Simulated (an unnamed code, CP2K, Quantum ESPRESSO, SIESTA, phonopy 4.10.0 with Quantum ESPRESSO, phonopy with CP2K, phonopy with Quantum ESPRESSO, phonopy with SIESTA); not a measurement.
## Ba3GeS (Pm-3m): zone-centre modes from displaced atoms

Is this structure of Ba3GeS (Pm-3m) stable at the zone centre, and do the programs agree?

Calculated with Quantum ESPRESSO 7.5; DFT LDA, scalar-relativistic, plane waves, JTH PAW pseudopotentials (first level).

The structure was built from a prototype and need not be the compound's stable phase.

### Step 1. The structure

The structure is cubic, space group Pm-3m (No. 221). The conventional cell has a = 6.508 Å, b = 6.508 Å, c = 6.508 Å, α = 90.00°, β = 90.00°, γ = 90.00°. Ge has 12 Ba at 4.60 Å nearest. Nearest to S lie 6 Ba at 3.25 Å. Ba has 2 S at 3.25 Å nearest. Farther neighbours and most contacts between anions are not listed.

### Step 2. A first look

A cheap run with smearing and empty bands tells whether the crystal has a gap, which sets the smearing width and the k meshes later on.

This step: DFT LDA, scalar-relativistic, plane waves, PAW; PAW set soft_1 (unnamed code).

Input file input.yaml:

```yaml
crystal:
  lattice:
    - [6.5076, 0.0, 0.0]
    - [0.0, 6.5076, 0.0]
    - [0.0, 0.0, 6.5076]
  atoms:
    - { symbol: Ge, position: [0.0, 0.0, 0.0] }
    - { symbol: S, position: [0.5, 0.5, 0.5] }
    - { symbol: Ba, position: [0.5, 0.5, 0.0] }
    - { symbol: Ba, position: [0.5, 0.0, 0.5] }
    - { symbol: Ba, position: [0.0, 0.5, 0.5] }
kpoints:
  mp_grid: { grid: [4, 4, 4] }
hamiltonian:
  xc: lda
  pseudopotentials: { kind: paw, paw: { folder: soft_1 }, xc_functional: pbe }
scf:
  occupations: { method: gaussian, width: 0.1 }
output:
  forces: true
  stress: true
  eigenvalues: true
```

On the command line:

```bash
$ dft run input.yaml --threads 4 --pin off --max-ram 9216MiB --backend cpu --events-out ev --progress --plain --runs-dir out
```

Numbers of over 12 decimals in the logs are rounded to 6 here.

Log:

```text
Engine: dft, aarch64-unknown-linux-gnu
Pseudopotentials: kind: paw
Pseudopotential: Ge, paw, valence charge 14, recommended cutoff 420 eV (normal), soft_1/Ge.paw
Pseudopotential: S, paw, valence charge 6, recommended cutoff 420 eV (normal), soft_1/S.paw
Pseudopotential: Ba, paw, valence charge 10, recommended cutoff 420 eV (normal), soft_1/Ba.paw
Functional definition: SPW92
  exchange = slater_x
  correlation = pw_c
Crystal: 5 atoms, lattice volume = 275.589 Å³
Basis set: ecut = 420 eV, 5449 PW (Γ)
Bands: 30, of which v1, the nominal top of the filled ones, is band 25 counted from 1 (24 counted from 0)
Symmetry: 48 space group operations
Space group: Pm-3m (ITA 221), of the structure as read, at distance tolerance 6.5e-5 Å
k-points: 10 of 64
Non-local potential: Ge, projectors of the file, l = 0: 2, l = 1: 2, l = 2: 3, l = 3: 1
Non-local potential: S, projectors of the file, l = 0: 2, l = 1: 2, l = 2: 1
[...]
--- Forces (eV/Å), atoms counted from 1 ---
  atom   1  Ge    -0.00000000    -0.00000000    -0.00000000
  atom   2  S      0.00000000    -0.00000000     0.00000000
  atom   3  Ba     0.00000000    -0.00000000    -0.00000000
  atom   4  Ba     0.00000000    -0.00000000     0.00000000
  atom   5  Ba     0.00000000     0.00000000    -0.00000000
  max |Σ_I F_I| component: 1.75e-29 eV/Å
--- Stress (GPa, compression-positive) ---
       -5.123885      -0.000000       0.000000
       -0.000000      -5.123885       0.000000
        0.000000       0.000000      -5.123885
  P = ⅓ Tr σ = -5.1239 GPa (-51.239 kbar)
--- Band table (eV; the first three rows and the last of 10) ---
  k-point 0: bands = [... 21 lower, 1.4304, 3.7005, 4.5615, 4.5615, 4.5615, 4.6159, 4.6159, 4.6844, ... 6 higher]
  k-point 1: bands = [... 21 lower, 1.3816, 3.3521, 4.2977, 4.2977, 4.5173, 4.6424, 4.9244, 5.2508, ... 6 higher]
  k-point 2: bands = [... 21 lower, 1.3360, 3.0677, 4.1825, 4.1825, 4.7399, 4.9157, 5.4653, 5.9352, ... 6 higher]
  k-point 9: bands = [... 21 lower, 0.3520, 4.1656, 4.1656, 4.1656, 5.1384, 5.1384, 5.1384, 5.4063, ... 6 higher]
[key lines of the parts left out:]
SCF converged after 9 iterations
Free energy (F): -22426.935454 eV
Fermi energy:    4.474739 eV
```

Wall time 1.8 s (4 threads of Arm Neoverse V2, shared host); peak memory 0.59 GiB; 6.7 s of CPU time.

Numbers from this step:

```yaml
pressure: -5.124 GPa
volume_per_atom: 55.12 Å³
gap_on_the_k_mesh: 0 eV
```

No gap opens on this mesh, so smearing is kept; the start stands at -5.1 GPa.

### Step 3. The level's own cell, Quantum ESPRESSO LDA

A level has its own equilibrium cell, which is sought here; levels that aren't relaxed below take the first one's cell. Plane waves with JTH PAW potentials: the basis doesn't move with the atoms and converges with the cutoff.

This step: DFT LDA, scalar-relativistic, plane waves, JTH PAW pseudopotentials (Quantum ESPRESSO 7.5).

Input file relax.py:

```python
import os
import numpy as np
from ase.io import read, write
from ase.calculators.espresso import Espresso, EspressoProfile
from ase.constraints import FixSymmetry
from ase.optimize import BFGS
from ase.filters import FrechetCellFilter

def calculator(label):
    return Espresso(profile=EspressoProfile(command='mpirun -n 4 pw.x -nk 4', pseudo_dir=os.path.abspath('pseudo')), directory=label,
                    pseudopotentials={'Ge': 'Ge.upf', 'S': 'S.upf', 'Ba': 'Ba.upf'}, kpts=(6, 6, 6),
                    input_data=dict(ecutwfc=68.0, ecutrho=340.0, occupations='smearing', smearing='fd', degauss=0.00735, conv_thr=1e-10,
                                    mixing_beta=0.7, electron_maxstep=200, tprnfor=True, tstress=True, disk_io='none'))

atoms = read('POSCAR')
atoms.set_constraint(FixSymmetry(atoms, symprec=1e-3))
atoms.calc = calculator('relax')
opt = BFGS(FrechetCellFilter(atoms), trajectory='relax.traj')
if not opt.run(fmax=0.002, steps=80):
    raise RuntimeError('relaxation not converged')
print('cell', atoms.cell.cellpar().round(4), 'volume per atom', round(atoms.get_volume() / len(atoms), 4))
```

Input file POSCAR:

```
Ge S  Ba
 1.0000000000000000
     6.5076000000000001    0.0000000000000000    0.0000000000000000
     0.0000000000000000    6.5076000000000001    0.0000000000000000
     0.0000000000000000    0.0000000000000000    6.5076000000000001
 Ge  S   Ba 
   1   1   3
Direct
  0.0000000000000000  0.0000000000000000  0.0000000000000000
  0.5000000000000000  0.5000000000000000  0.5000000000000000
  0.5000000000000000  0.5000000000000000  0.0000000000000000
  0.5000000000000000  0.0000000000000000  0.5000000000000000
  0.0000000000000000  0.5000000000000000  0.5000000000000000
```

On the command line:

```bash
$ python relax.py
```

Log:

```text
[clock times left out]
Step          Energy          fmax
BFGS:    0   -22374.925692        1.712183
BFGS:    1   -22375.049470        1.665646
BFGS:    2   -22375.911846        1.185507
BFGS:    3   -22376.431446        0.515898
BFGS:    4   -22376.519184        0.156041
BFGS:    5   -22376.527049        0.014653
BFGS:    6   -22376.527083        0.000657
cell [ 5.8346  5.8346  5.8346 90.     90.     90.    ] volume per atom 39.7246
```

Step by step:

```
step  energy less that of the first step (eV)  volume (Å³)
   1                                   0.0000       275.59
   2                                  -0.1238       271.57
   3                                  -0.9862       240.86
   4                                  -1.5058       213.63
   5                                  -1.5935       194.76
   6                                  -1.6014       198.99
   7                                  -1.6014       198.62
```

```
conventional cell, symmetrised  before  after   change
                         a (Å)   6.508  5.835  -10.3 %
                         b (Å)   6.508  5.835  -10.3 %
                         c (Å)   6.508  5.835  -10.3 %
              volume (Å³/atom)   55.12  39.72  -27.9 %
```

Final coordinates:

```cif
data_structure
_symmetry_space_group_name_H-M 'P 1'
_symmetry_Int_Tables_number 1
_cell_length_a 5.8346
_cell_length_b 5.8346
_cell_length_c 5.8346
_cell_angle_alpha 90.000
_cell_angle_beta 90.000
_cell_angle_gamma 90.000
_cell_volume 198.62
loop_
_atom_site_label
_atom_site_type_symbol
_atom_site_fract_x
_atom_site_fract_y
_atom_site_fract_z
_atom_site_occupancy
Ge1 Ge 0.00000 0.00000 0.00000 1
S2 S 0.50000 0.50000 0.50000 1
Ba3 Ba 0.50000 0.50000 0.00000 1
Ba4 Ba 0.50000 0.00000 0.50000 1
Ba5 Ba 0.00000 0.50000 0.50000 1
```

Worked out from the results:

```
volume per atom : 39.72 Å³
```

The cutoff is raised for this step, since the stress converges more slowly than the forces and a low one would shrink the cell.

### Step 4. Forces on displaced atoms, Quantum ESPRESSO LDA (own cell)

At the zone centre all cells move alike, so single atoms of the unit cell are moved, by 0.02 Å along the few directions that symmetry leaves unlike.

Input file forces.py:

```python
import os
import numpy as np
from ase.io import read, write
from ase.calculators.espresso import Espresso, EspressoProfile
from glob import glob

def calculator(label):
    return Espresso(profile=EspressoProfile(command='mpirun -n 4 pw.x -nk 4', pseudo_dir=os.path.abspath('pseudo')), directory=label,
                    pseudopotentials={'Ge': 'Ge.upf', 'S': 'S.upf', 'Ba': 'Ba.upf'}, kpts=(6, 6, 6),
                    input_data=dict(ecutwfc=50.0, ecutrho=250.0, occupations='smearing', smearing='fd', degauss=0.00735, conv_thr=1e-10,
                                    mixing_beta=0.7, electron_maxstep=200, tprnfor=True, tstress=False, disk_io='none'))

forces = []
for name in sorted(glob('POSCAR-*')):
    atoms = read(name, format='vasp')
    atoms.calc = calculator(name.replace('POSCAR', 'disp'))
    forces.append(atoms.get_forces())
    print(name, 'energy', round(atoms.get_potential_energy(), 6), 'eV  largest force', round(float(abs(forces[-1]).max()), 5), 'eV/A', flush=True)
np.save('forces.npy', np.array(forces))
```

Input file POSCAR:

```
Ge S  Ba
 1.0000000000000000
     5.8345852999999996    0.0000000000000000    0.0000000000000000
     0.0000000000000000    5.8345852999999996    0.0000000000000000
     0.0000000000000000    0.0000000000000000    5.8345852999999996
 Ge  S   Ba 
   1   1   3
Direct
  0.0000000000000000  0.0000000000000000  0.0000000000000000
  0.4999999999999999  0.4999999999999999  0.4999999999999999
  0.4999999999999999  0.4999999999999999  0.0000000000000000
  0.4999999999999999  0.0000000000000000  0.4999999999999999
  0.0000000000000000  0.4999999999999999  0.4999999999999999
```

Input file displace.py:

```python
import phonopy
from phonopy.interface.calculator import read_crystal_structure, write_supercells_with_displacements

cell, info = read_crystal_structure('POSCAR', interface_mode='vasp')
ph = phonopy.Phonopy(cell, supercell_matrix=[1, 1, 1], primitive_matrix='P')
ph.generate_displacements(distance=0.02)
write_supercells_with_displacements('vasp', ph.supercell, ph.supercells_with_displacements)
ph.save('phonopy_disp.yaml')
print(len(ph.supercells_with_displacements), 'displaced supercells of', len(ph.supercell), 'atoms')
```

On the command line:

```bash
$ python displace.py
$ python forces.py
```

Log:

```text
POSCAR-001 energy -22376.521776 eV  largest force 0.01088 eV/A
POSCAR-002 energy -22376.520413 eV  largest force 0.1329 eV/A
POSCAR-003 energy -22376.520781 eV  largest force 0.13323 eV/A
```

The largest force components lie between 0.011 and 0.13 eV/Å. The forces are taken at 50 Ry, well under the cutoff of the relaxation, so they carry a larger basis error.

### Step 5. Force constants by phonopy, Quantum ESPRESSO LDA (own cell)

Forces over shifts give the constants, symmetry fills in the rest, and the drift of the forces is removed so that the acoustic modes vanish at Γ.

Input file phonons.py:

```python
import numpy as np
import phonopy

ph = phonopy.load('phonopy_disp.yaml', produce_fc=False, is_nac=False)
f = np.load('forces.npy')
ph.forces = f - f.mean(axis=1, keepdims=True)
ph.produce_force_constants()
ph.symmetrize_force_constants()
ph.run_qpoints([[0, 0, 0]])
print('THz', np.round(ph.qpoints.frequencies[0], 3))
ph.set_irreps([0, 0, 0], degeneracy_tolerance=0.05)
ph.show_irreps()
```

On the command line:

```bash
$ python phonons.py
```

Log:

```text
THz [-1.497 -1.497 -1.497 -0.817 -0.817 -0.817 -0.    -0.     0.     2.399
  2.399  2.399  7.94   7.94   7.94 ]

-------------------------------
  Irreducible representations
-------------------------------
q-point: [0. 0. 0.]
Point group: m-3m
Point group at q-point: m-3m

Original rotation matrices:

     1         2         3         4         5         6
 --------  --------  --------  --------  --------  --------
  1  0  0  -1  0  0   0 -1  0   0  1  0  -1  0  0   1  0  0
  0  1  0   0 -1  0   1  0  0  -1  0  0   0 -1  0   0  1  0
  0  0  1   0  0 -1   0  0  1   0  0 -1   0  0  1   0  0 -1

     7         8         9        10        11        12
 --------  --------  --------  --------  --------  --------
  0  1  0   0 -1  0   1  0  0  -1  0  0   0 -1  0   0  1  0
 -1  0  0   1  0  0   0 -1  0   0  1  0  -1  0  0   1  0  0
  0  0  1   0  0 -1   0  0 -1   0  0  1   0  0 -1   0  0  1

    13        14        15        16        17        18
 --------  --------  --------  --------  --------  --------
 -1  0  0   1  0  0   0  1  0   0 -1  0   0  0  1   0  0 -1
  0  1  0   0 -1  0   1  0  0  -1  0  0   1  0  0  -1  0  0
  0  0 -1   0  0  1   0  0 -1   0  0  1   0  1  0   0 -1  0

    19        20        21        22        23        24
 --------  --------  --------  --------  --------  --------
  0  0  1   0  0 -1   0  0  1   0  0 -1   0  0  1   0  0 -1
  0 -1  0   0  1  0  -1  0  0   1  0  0   0  1  0   0 -1  0
  1  0  0  -1  0  0   0 -1  0   0  1  0  -1  0  0   1  0  0

    25        26        27        28        29        30
 --------  --------  --------  --------  --------  --------
  0  0 -1   0  0  1   0  0 -1   0  0  1   0  0 -1   0  0  1
  1  0  0  -1  0  0   0 -1  0   0  1  0  -1  0  0   1  0  0
  0 -1  0   0  1  0  -1  0  0   1  0  0   0  1  0   0 -1  0

    31        32        33        34        35        36
 --------  --------  --------  --------  --------  --------
  0  0 -1   0  0  1   0  1  0   0 -1  0   1  0  0  -1  0  0
[...]
37        38        39        40        41        42
 --------  --------  --------  --------  --------  --------
[...]
43        44        45        46        47        48
 --------  --------  --------  --------  --------  --------
[...]
Transformation matrix:

 1.000  0.000  0.000
 0.000  1.000  0.000
 0.000  0.000  1.000

Rotation matrices after transformation matrix:

     E         i        C4        S4       C4^2       sgh
 --------  --------  --------  --------  --------  --------
[...]
C4        S4       C4^2       sgh       C2        sgd
 --------  --------  --------  --------  --------  --------
[...]
C4^2       sgh       C2        sgd       C3        S6
 --------  --------  --------  --------  --------  --------
[...]
C2        sgd       C3        S6        C4        S4
 --------  --------  --------  --------  --------  --------
[...]
C3        S6        C2        sgd       C3        S6
 --------  --------  --------  --------  --------  --------
[...]
C4        S4        C3        S6        C4        S4
 --------  --------  --------  --------  --------  --------
[...]
0  1  0   0 -1  0   0  0  1   0  0 -1   0  0  1   0  0 -1
  1  0  0  -1  0  0   1  0  0  -1  0  0   0 -1  0   0  1  0

    C3        S6        C2        sgd       C3        S6
 --------  --------  --------  --------  --------  --------
  0 -1  0   0  1  0  -1  0  0   1  0  0   0 -1  0   0  1  0
  0  0  1   0  0 -1   0  0  1   0  0 -1   0  0 -1   0  0  1
 -1  0  0   1  0  0   0  1  0   0 -1  0   1  0  0  -1  0  0

    C2        sgd       C3        S6        C4        S4
 --------  --------  --------  --------  --------  --------
 -1  0  0   1  0  0   0  1  0   0 -1  0   1  0  0  -1  0  0
  0  0 -1   0  0  1   0  0 -1   0  0  1   0  0 -1   0  0  1
  0 -1  0   0  1  0  -1  0  0   1  0  0   0  1  0   0 -1  0

Character table:

  1 (  -1.497): T1u
    ( 3,   0.0) ( 3, 180.0) ( 1,   0.0) ( 1, 180.0) ( 1, 180.0) ( 1,   0.0)
    ( 1,   0.0) ( 1, 180.0) ( 1, 180.0) ( 1,   0.0) ( 1, 180.0) ( 1,   0.0)
    ( 1, 180.0) ( 1,   0.0) ( 1, 180.0) ( 1,   0.0) ( 0,   0.0) ( 0,   0.0)
    ( 1, 180.0) ( 1,   0.0) ( 0,   0.0) ( 0,   0.0) ( 1,   0.0) ( 1, 180.0)
    ( 0,   0.0) ( 0,   0.0) ( 1, 180.0) ( 1,   0.0) ( 0,   0.0) ( 0,   0.0)
    ( 1,   0.0) ( 1, 180.0) ( 0,   0.0) ( 0,   0.0) ( 1,   0.0) ( 1, 180.0)
    ( 0,   0.0) ( 0,   0.0) ( 1, 180.0) ( 1,   0.0) ( 0,   0.0) ( 0,   0.0)
    ( 1, 180.0) ( 1,   0.0) ( 0,   0.0) ( 0,   0.0) ( 1,   0.0) ( 1, 180.0)

  4 (  -0.817): T2u
    ( 3,   0.0) ( 3, 180.0) ( 1, 180.0) ( 1,   0.0) ( 1, 180.0) ( 1,   0.0)
    ( 1, 180.0) ( 1,   0.0) ( 1, 180.0) ( 1,   0.0) ( 1,   0.0) ( 1, 180.0)
    ( 1, 180.0) ( 1,   0.0) ( 1,   0.0) ( 1, 180.0) ( 0,   0.0) ( 0,   0.0)
    ( 1,   0.0) ( 1, 180.0) ( 0,   0.0) ( 0,   0.0) ( 1, 180.0) ( 1,   0.0)
    ( 0,   0.0) ( 0,   0.0) ( 1,   0.0) ( 1, 180.0) ( 0,   0.0) ( 0,   0.0)
    ( 1, 180.0) ( 1,   0.0) ( 0,   0.0) ( 0,   0.0) ( 1, 180.0) ( 1,   0.0)
    ( 0,   0.0) ( 0,   0.0) ( 1,   0.0) ( 1, 180.0) ( 0,   0.0) ( 0,   0.0)
    ( 1,   0.0) ( 1, 180.0) ( 0,   0.0) ( 0,   0.0) ( 1, 180.0) ( 1,   0.0)

  7 (  -0.000): T1u
[...]
10 (   2.399): T1u
[...]
13 (   7.940): T1u
    ( 3,   0.0) ( 3, 180.0) ( 1,   0.0) ( 1, 180.0) ( 1, 180.0) ( 1,   0.0)
    ( 1,   0.0) ( 1, 180.0) ( 1, 180.0) ( 1,   0.0) ( 1, 180.0) ( 1,   0.0)
    ( 1, 180.0) ( 1,   0.0) ( 1, 180.0) ( 1,   0.0) ( 0,   0.0) ( 0,   0.0)
    ( 1, 180.0) ( 1,   0.0) ( 0,   0.0) ( 0,   0.0) ( 1,   0.0) ( 1, 180.0)
    ( 0,   0.0) ( 0,   0.0) ( 1, 180.0) ( 1,   0.0) ( 0,   0.0) ( 0,   0.0)
    ( 1,   0.0) ( 1, 180.0) ( 0,   0.0) ( 0,   0.0) ( 1,   0.0) ( 1, 180.0)
    ( 0,   0.0) ( 0,   0.0) ( 1, 180.0) ( 1,   0.0) ( 0,   0.0) ( 0,   0.0)
    ( 1, 180.0) ( 1,   0.0) ( 0,   0.0) ( 0,   0.0) ( 1,   0.0) ( 1, 180.0)
```

Numbers from this step:

| Property | Result |
| --- | --- |
| highest optical zone-centre mode (no LO-TO term) | 264.9 cm⁻¹ |
| lowest optical zone-centre mode | -49.92 cm⁻¹ |

No LO-TO term; unit eigenvectors of the mass-weighted matrix. Modes at Γ, with each element's share of the kinetic energy (negative means imaginary):

```
mode  frequency (cm⁻¹)  symmetry  Ge %  S %  Ba %
   1             -49.9       T1u    73    0    27
   2             -49.9       T1u    73    0    27
   3             -49.9       T1u    73    0    27
   4             -27.3       T2u     0    0   100
   5             -27.3       T2u     0    0   100
   6             -27.3       T2u     0    0   100
   7               0.0       T1u    14    6    80
   8               0.0       T1u    14    6    80
   9               0.0       T1u    14    6    80
  10              80.0       T1u    13   15    72
  11              80.0       T1u    13   15    72
  12              80.0       T1u    13   15    72
  13             264.9       T1u     0   78    22
  14             264.9       T1u     0   78    22
  15             264.9       T1u     0   78    22
```

Displacements in mode 3 (-49.9 cm⁻¹), the largest set to 1:
```
Ge1  0.04  1.00  0.07
S2   0.01  0.12  0.01
Ba3 -0.01 -0.31  0.00
Ba4 -0.01  0.06 -0.02
Ba5  0.00 -0.31 -0.02
```

Displacements in mode 10 (80.0 cm⁻¹), the largest set to 1:
```
Ge1  0.11 -0.28 -0.61
S2  -0.18  0.45  1.00
Ba3  0.07 -0.18  0.88
Ba4  0.07  0.40 -0.40
Ba5 -0.16 -0.18 -0.40
```

The lowest optical mode at Γ is imaginary, 50i cm⁻¹.

(Continued in part 2 of 3.)

[Host names and launcher messages were left out of these logs when they were recorded.]

[Logs are printed without paths, hosts, clocks, repeated set-up lines and the standing remarks that a program may print on its own settings, such as how far it seeks lower states.]

[Hosts, paths, dates, database ids (printed as entryN), source tags and the programs' standing remarks are cut or masked in the printed files.]
